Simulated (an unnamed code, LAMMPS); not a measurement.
# Glassy CaAl2Si2O8 (91 atoms) in motion, part 3 of 4

How do the atoms of glassy CaAl2Si2O8 (91 atoms) move, and what local order do they keep?

unnamed code; Kohn-Sham DFT, PBE, PAW (set soft_2), plane waves.

The cell: 14 Al, 7 Ca, 56 O and 14 Si. The quench rate of 10 K/ps far exceeds what a furnace or splat quench reaches. The network of bonds at the start is that of the classical potential that made the cell. Sampling is at Γ alone, for a cell whose shortest periodic width is 11 Å.

So far, density (g/cm³): step 5 (distances and neighbours late in the run) 2.71.

**6. Single point at the last frame**

The last frame is solved again with fuller output, to read the electronic structure of a thermally displaced geometry.

Input file input.yaml:

```yaml
crystal:
  lattice:
    - [10.6093, 0.0, 0.0]
    - [0.0, 10.6093, 0.0]
    - [0.0, 0.0, 10.6093]
  atoms:
    - { symbol: Al, position: [0.86954, 0.97467, 0.86247] }
    - { symbol: Al, position: [0.92285, 0.76667, 0.35334] }
    - { symbol: Al, position: [0.07311, 0.1861, 0.78561] }
    - { symbol: Al, position: [0.8571, 0.28763, 0.13125] }
    - { symbol: Al, position: [0.15398, 0.29064, 0.04827] }
    - { symbol: Al, position: [0.29647, 0.01834, 0.8609] }
    - { symbol: Al, position: [0.80931, 0.47167, 0.3828] }
    - { symbol: Al, position: [0.4969, 0.7217, 0.204] }
    - { symbol: Al, position: [0.84532, 0.27746, 0.86129] }
    - { symbol: Al, position: [0.22455, 0.58121, 0.65702] }
    - { symbol: Al, position: [0.88465, 0.68878, 0.81947] }
    - { symbol: Al, position: [0.94094, 0.45884, 0.64516] }
    - { symbol: Al, position: [0.56556, 0.92771, 0.88221] }
    - { symbol: Al, position: [0.21739, 0.14616, 0.50051] }
    - { symbol: Ca, position: [0.62009, 0.12179, 0.6684] }
    - { symbol: Ca, position: [0.87593, 0.56433, 0.09105] }
    - { symbol: Ca, position: [0.41832, 0.87614, 0.59231] }
    - { symbol: Ca, position: [0.70354, 0.74589, 0.60975] }
    - { symbol: Ca, position: [0.28779, 0.48823, 0.22197] }
    - { symbol: Ca, position: [0.07117, 0.91069, 0.62906] }
    - { symbol: Ca, position: [0.32832, 0.99593, 0.25283] }
    - { symbol: O, position: [0.30261, 0.29809, 0.11778] }
    - { symbol: O, position: [0.15637, 0.04678, 0.7738] }
    - { symbol: O, position: [0.08193, 0.50562, 0.56831] }
    - { symbol: O, position: [0.57741, 0.83326, 0.29405] }
    - { symbol: O, position: [0.25902, 0.00382, 0.55099] }
    - { symbol: O, position: [0.85673, 0.58608, 0.68436] }
    - { symbol: O, position: [0.19303, 0.62046, 0.38182] }
    - { symbol: O, position: [0.82075, 0.13773, 0.59483] }
    - { symbol: O, position: [0.93367, 0.75302, 0.19178] }
    - { symbol: O, position: [0.93645, 0.59311, 0.38709] }
    - { symbol: O, position: [0.55731, 0.76078, 0.83898] }
    - { symbol: O, position: [0.57287, 0.64563, 0.07056] }
    - { symbol: O, position: [0.28064, 0.84804, 0.89553] }
    - { symbol: O, position: [0.34907, 0.24594, 0.51558] }
    - { symbol: O, position: [0.14, 0.86769, 0.11893] }
    - { symbol: O, position: [0.98165, 0.9871, 0.24096] }
    - { symbol: O, position: [0.16773, 0.25394, 0.8981] }
    - { symbol: O, position: [0.96822, 0.34489, 0.75754] }
    - { symbol: O, position: [0.24547, 0.63124, 0.0317] }
    - { symbol: O, position: [0.79148, 0.83281, 0.42601] }
    - { symbol: O, position: [0.10941, 0.39317, 0.33079] }
    - { symbol: O, position: [0.10699, 0.45027, 0.05074] }
    - { symbol: O, position: [0.70954, 0.98163, 0.8158] }
    - { symbol: O, position: [0.51703, 0.66616, 0.55483] }
    - { symbol: O, position: [0.44479, 0.00076, 0.77828] }
    - { symbol: O, position: [0.37059, 0.81252, 0.14213] }
    - { symbol: O, position: [0.49121, 0.28292, 0.95669] }
    - { symbol: O, position: [0.59516, 0.9671, 0.04676] }
    - { symbol: O, position: [0.90252, 0.84602, 0.7568] }
    - { symbol: O, position: [0.93388, 0.19123, 0.36833] }
    - { symbol: O, position: [0.32524, 0.47437, 0.58975] }
    - { symbol: O, position: [0.69321, 0.03823, 0.28786] }
    - { symbol: O, position: [0.60471, 0.9506, 0.5197] }
    - { symbol: O, position: [0.56232, 0.50861, 0.84909] }
    - { symbol: O, position: [0.87127, 0.37312, 0.51105] }
    - { symbol: O, position: [0.48768, 0.30838, 0.70286] }
    - { symbol: O, position: [0.23143, 0.7302, 0.59742] }
    - { symbol: O, position: [0.74362, 0.17147, 0.08828] }
    - { symbol: O, position: [0.34229, 0.08045, 0.00812] }
    - { symbol: O, position: [0.90761, 0.91741, 0.00774] }
    - { symbol: O, position: [0.68699, 0.28304, 0.80843] }
    - { symbol: O, position: [0.05669, 0.81603, 0.43879] }
    - { symbol: O, position: [0.18791, 0.5392, 0.8088] }
    - { symbol: O, position: [0.32001, 0.82361, 0.38542] }
    - { symbol: O, position: [0.53559, 0.42415, 0.47927] }
    - { symbol: O, position: [0.50157, 0.16363, 0.17721] }
    - { symbol: O, position: [0.46517, 0.58708, 0.30705] }
    - { symbol: O, position: [0.84097, 0.40957, 0.23894] }
    - { symbol: O, position: [0.7607, 0.64604, 0.91753] }
    - { symbol: O, position: [0.0683, 0.18997, 0.5741] }
    - { symbol: O, position: [0.00349, 0.6371, 0.93008] }
    - { symbol: O, position: [0.92614, 0.1337, 0.86116] }
    - { symbol: O, position: [0.16906, 0.10895, 0.33193] }
    - { symbol: O, position: [0.69293, 0.57788, 0.40153] }
    - { symbol: O, position: [0.86788, 0.37275, 0.9877] }
    - { symbol: O, position: [0.02074, 0.21967, 0.14943] }
    - { symbol: Si, position: [0.03175, 0.12778, 0.26798] }
    [... 7 atom lines left out ...]
    - { symbol: Si, position: [0.25625, 0.79172, 0.03434] }
    - { symbol: Si, position: [0.92242, 0.21824, 0.51439] }
    - { symbol: Si, position: [0.20112, 0.76428, 0.44567] }
    - { symbol: Si, position: [0.4219, 0.36332, 0.56477] }
    - { symbol: Si, position: [0.55805, 0.35444, 0.83518] }
    - { symbol: Si, position: [0.54224, 0.57255, 0.4372] }
kpoints:
  mp_grid: { grid: [1, 1, 1] }
hamiltonian:
  xc: pbe
scf:
  occupations: { method: fermi_dirac, width: 0.05 }
output:
  forces: true
  stress: true
  populations: true
  dos:
    method: { smearing: { sigma: 0.15 } }
    de: 0.1
    projected: { site_lists: { Al: [Al], Ca: [Ca], O: [O], Si: [Si] } }
  eigenvalues: true
  write_density: true
  write_potential: true
  volumetric_format: npy
```

Run with:

```console
dft run input.yaml --threads 4 --pin off --max-ram 8192MiB --backend cpu --events-out ev --progress --plain --runs-dir out
```

Numbers of over 12 decimals in the logs are rounded to 6 here.

Output:

```text
[...]
Crystal: 91 atoms, lattice volume = 1194.154 Å³
Basis set: ecut = 420 eV, 23439 PW (Γ), exchange–correlation on 144×144×144 points (8 copies of the dense FFT grid, shifted against one another)
Bands: 343, of which v1, the nominal top of the filled ones, is band 252 counted from 1 (251 counted from 0)
Symmetry: 1 space group operations
[...]
k-points: 1
[...]
SCF iter   1: F=—  HF=-61037.344758 eV  |F-HF|=—  |Δ(HF+E_count)|=         —  Δρ=2.24e-3  dr2=8.61e-2  ethr=1.77e-3  ⟨swp⟩=7.0  Hψ=1664  notcnv=0  defer=68
[...]
SCF iter   9: F=-61037.343972 eV  HF=-61037.343972 eV  |F-HF|=1.32e-8  |Δ(HF+E_count)|=   1.92e-7  Δρ=1.89e-6  dr2=4.23e-8  ethr=1.98e-11  ⟨swp⟩=20.0  Hψ=3195  notcnv=0
SCF 1 converged in 9 iterations: F = -61037.343972 eV  dr2 = 4.23e-8
[...]
SCF converged after 9 iterations
Free energy (F): -61037.343972 eV
[...]
Internal energy: -61037.343972 eV  (E = F + TS)
E sigma→0 (E₀):  -61037.343972 eV
Fermi energy:    6.444787 eV
[...]
--- Forces (eV/Å), atoms counted from 1 ---
  atom   1  Al    -1.60131708     0.40996343    -0.54804261
  atom   2  Al    -0.27690743    -1.00618472     1.29953311
  atom   3  Al    -0.81175757     1.48588567    -0.36322653
  atom   4  Al    -0.42915790    -0.08349752    -0.75050446
  atom   5  Al    -1.79988381     0.89585704     0.52336608
  atom   6  Al    -0.22049626    -0.96198214    -0.92325697
  atom   7  Al     1.09482170    -0.31806670     0.32381211
  atom   8  Al     0.70294718     0.18581823    -0.42921657
  atom   9  Al    -0.05885804     0.79489300    -1.19712618
  atom  10  Al    -0.22777443    -2.67266673    -0.23796895
  atom  11  Al     0.84010891    -0.48567220    -0.17354397
  atom  12  Al     0.43266511    -1.08429171     0.07981240
  atom  13  Al     0.79802367     0.01664335     0.28521772
  atom  14  Al    -0.25544581     0.98386504    -0.64145328
[...]
atom  90  Si    -1.01969578     0.53517342    -0.25101219
  atom  91  Si     0.70855020     0.27166316     1.08946086
  max |Σ_I F_I| component: 2.31e-4 eV/Å
--- Stress (GPa, compression-positive) ---
        2.453614       0.467272      -1.614336
        0.467262       2.155345       0.625885
       -1.614345       0.625884       2.309739
  P = ⅓ Tr σ = 2.3062 GPa (23.062 kbar)
--- Band table (eV) ---
[...]
--- Löwdin populations: 91 sites ---
  site symbol       q [e]
     0     Al      1.6717
     1     Al      1.6544
     2     Al      1.6835
[...]
90     Si      2.3239
  spilling = 0.012103 (of n_electrons = 504.000000)
```

Wall time 20 s (4 threads of Arm Neoverse V1, shared host); peak memory 1.4 GiB.

Numbers from this run:

```
free energy                                      : -61037.3440 eV
free energy per atom                             : -670.7400 eV/atom
SCF cycles                                       : 9
pressure                                         : 2.306 GPa
r.m.s. force component                           : 0.8639 eV/Å
longest force                                    : 3.368 eV/Å
Fermi energy                                     : 6.445 eV
gap (highest filled to lowest empty level) : 3.108 eV
spilling of the projection                       : 0.0121
```

Neighbours are counted within 2.49 Å (O-Al), 2.12 Å (O-Si), 2.98 Å (O-Ca), the cutoffs taken from the dynamics.

Length of the force by element and coordination:

```csv
element,coordination,atoms,mean length of the force (eV/Å),spread,least,most
Al,all,14,1.41,0.510,0.844,2.69
Al,4,13,1.39,0.521,0.844,2.69
Al,5,1,1.73,0,1.73,1.73
Ca,all,7,0.830,0.358,0.279,1.39
Ca,5,1,1.39,0,1.39,1.39
Ca,6,5,0.828,0.235,0.554,1.19
Ca,7,1,0.279,0,0.279,0.279
O,all,56,1.23,0.618,0.235,2.67
O,2,18,1.42,0.623,0.552,2.51
O,3,33,1.14,0.615,0.235,2.67
O,4,5,1.16,0.459,0.541,1.86
Si,all,14,1.94,0.736,0.695,3.37
```

Löwdin charges by element and coordination (they lack the spilled electrons, 0.067 e an atom on average):

| element | coordination | atoms | mean charge (e) | spread | least | most |
| --- | --- | --- | --- | --- | --- | --- |
| Al | all | 14 | 1.32 | 0.0398 | 1.25 | 1.39 |
| Al | 4 | 13 | 1.32 | 0.0413 | 1.25 | 1.39 |
| Al | 5 | 1 | 1.32 | 0 | 1.32 | 1.32 |
| Ca | all | 7 | 1.81 | 0.0194 | 1.77 | 1.84 |
| Ca | 5 | 1 | 1.82 | 0 | 1.82 | 1.82 |
| Ca | 6 | 5 | 1.81 | 0.022 | 1.77 | 1.84 |
| Ca | 7 | 1 | 1.81 | 0 | 1.81 | 1.81 |
| O | all | 56 | -0.87 | 0.0671 | -1.08 | -0.770 |
| O | 2 | 18 | -0.827 | 0.0452 | -0.935 | -0.770 |
| O | 3 | 33 | -0.881 | 0.0631 | -1.08 | -0.788 |
| O | 4 | 5 | -0.950 | 0.0525 | -1.03 | -0.878 |
| Si | all | 14 | 1.69 | 0.0422 | 1.61 | 1.75 |

Density of states as counts of states in windows of 1 eV (from the Fermi level), total and the larger projections:

| from (eV) | to (eV) | total | O p | Si p | Al p |
| --- | --- | --- | --- | --- | --- |
| -10 | -9 | 12.7 | 9.0 | 0.8 | 0.2 |
| -9 | -8 | 22.4 | 16.8 | 2.1 | 0.7 |
| -8 | -7 | 34.9 | 27.1 | 3.4 | 1.6 |
| -7 | -6 | 37.8 | 30.9 | 2.4 | 2.0 |
| -6 | -5 | 56.7 | 49.5 | 1.7 | 2.3 |
| -5 | -4 | 69.6 | 64.2 | 1.1 | 1.5 |
| -4 | -3 | 58.5 | 55.3 | 0.5 | 0.8 |
| -3 | -2 | 29.5 | 27.9 | 0.4 | 0.3 |
| -2 | -1 | 2.1 | 2.0 | 0.0 | 0.0 |
| -1 | 1 | 0.0 | 0.0 | 0.0 | 0.0 |
| 1 | 2 | 2.0 | 0.0 | 0.0 | 0.1 |
| 2 | 3 | 1.1 | 0.1 | 0.1 | 0.2 |
| 3 | 4 | 27.7 | 2.0 | 1.8 | 3.4 |
| 4 | 5 | 42.1 | 2.7 | 3.2 | 4.9 |

Between -26 and -10 eV lie 166 more states.

The levels nearest the highest filled one (over half full), pooled over k-points and spins:

```
level less the highest filled one (eV)  occupation
                                -0.964           2
                                -0.918           2
                                -0.855           2
                                -0.703           2
                                -0.645           2
                                     0           2
                                  3.11           0
                                  4.52           0
                                  4.72           0
                                  4.74           0
                                  4.83           0
                                  4.88           0
```

Valence density in the ac plane at fractional y = 0.578, with atoms of Al and Ca and O and Si within 0.2 Å of it. It is the smooth field of the valence electrons, not physical close to the nuclei.

Ten steps, logarithmic in the rise over the least value, from '_' (0.0 e/Å³) to '@' (6.7 e/Å³), each cell a mean:
```
**++==--::==++++==::..______..::--------::--====--::::::--++
##**++--::------::..________..::======----==++++==::..::==**
++++======++++--::__________..--++++++==--==++++==::..::--++
------==**####++--..________::==++**++--::::----::::....::--
....::==**%%%%**--..________..--====--::........::::::::....
____..--++##**++--..__________..::::....____..::==++++==::..
..__..::--====--::..________________________..==**%%%%**==::
......::::::......::....____________________::==##@@@@##++::
::::------::....::--::..............________..--**####**==::
::==++++==::::::------::....::----::..________..--====--::::
--==++++==::::::::::::....::--====--::..________............
::--====--::..............::--====----::::::::..____......::
--------------::..______..::--------==++****==--....--======
++==--==++****++::..____..------..--++##@@@@##==::--++##%%##
**==--++**%%%%**--......--++**++==--++##@@@@%%++----**@@@@%%
++----==++####++--....--**%%%%##++----++####++--::--++##%%##
::::..::--====--::..::==##@@@@%%++--::::----::......--====--
________....::::----::--++##%%**==::________________........
____________..--====::::--====--::..______________......____
____________..::----::................__________::======::__
__________..::::::::..______..::------::______::++##%%%%++::
..__......::======--..______..--++++==--..____--**@@@@@@##--
....::::--==**##**==::______..--++++++--......::++%%@@%%**--
----------++**##**==::______..::======--::..::::--++++++----
```
Columns run along a (10.6 Å), rows up along c (10.6 Å). Atoms in or near the plane, at fractional coordinates: Al at (0.22, 0.66), Ca at (0.88, 0.09), O at (0.86, 0.68), O at (0.94, 0.39), O at (0.47, 0.31), O at (0.69, 0.40), Si at (0.13, 0.94), Si at (0.54, 0.44).

[end of part 3 of 4]

[Logs are printed without paths, hosts, clocks, repeated set-up lines and the standing remarks that a program may print on its own settings, such as how far it seeks lower states.]

[Hosts, paths, dates, database ids (printed as entryN), source tags and the programs' standing remarks are cut or masked in the printed files.]
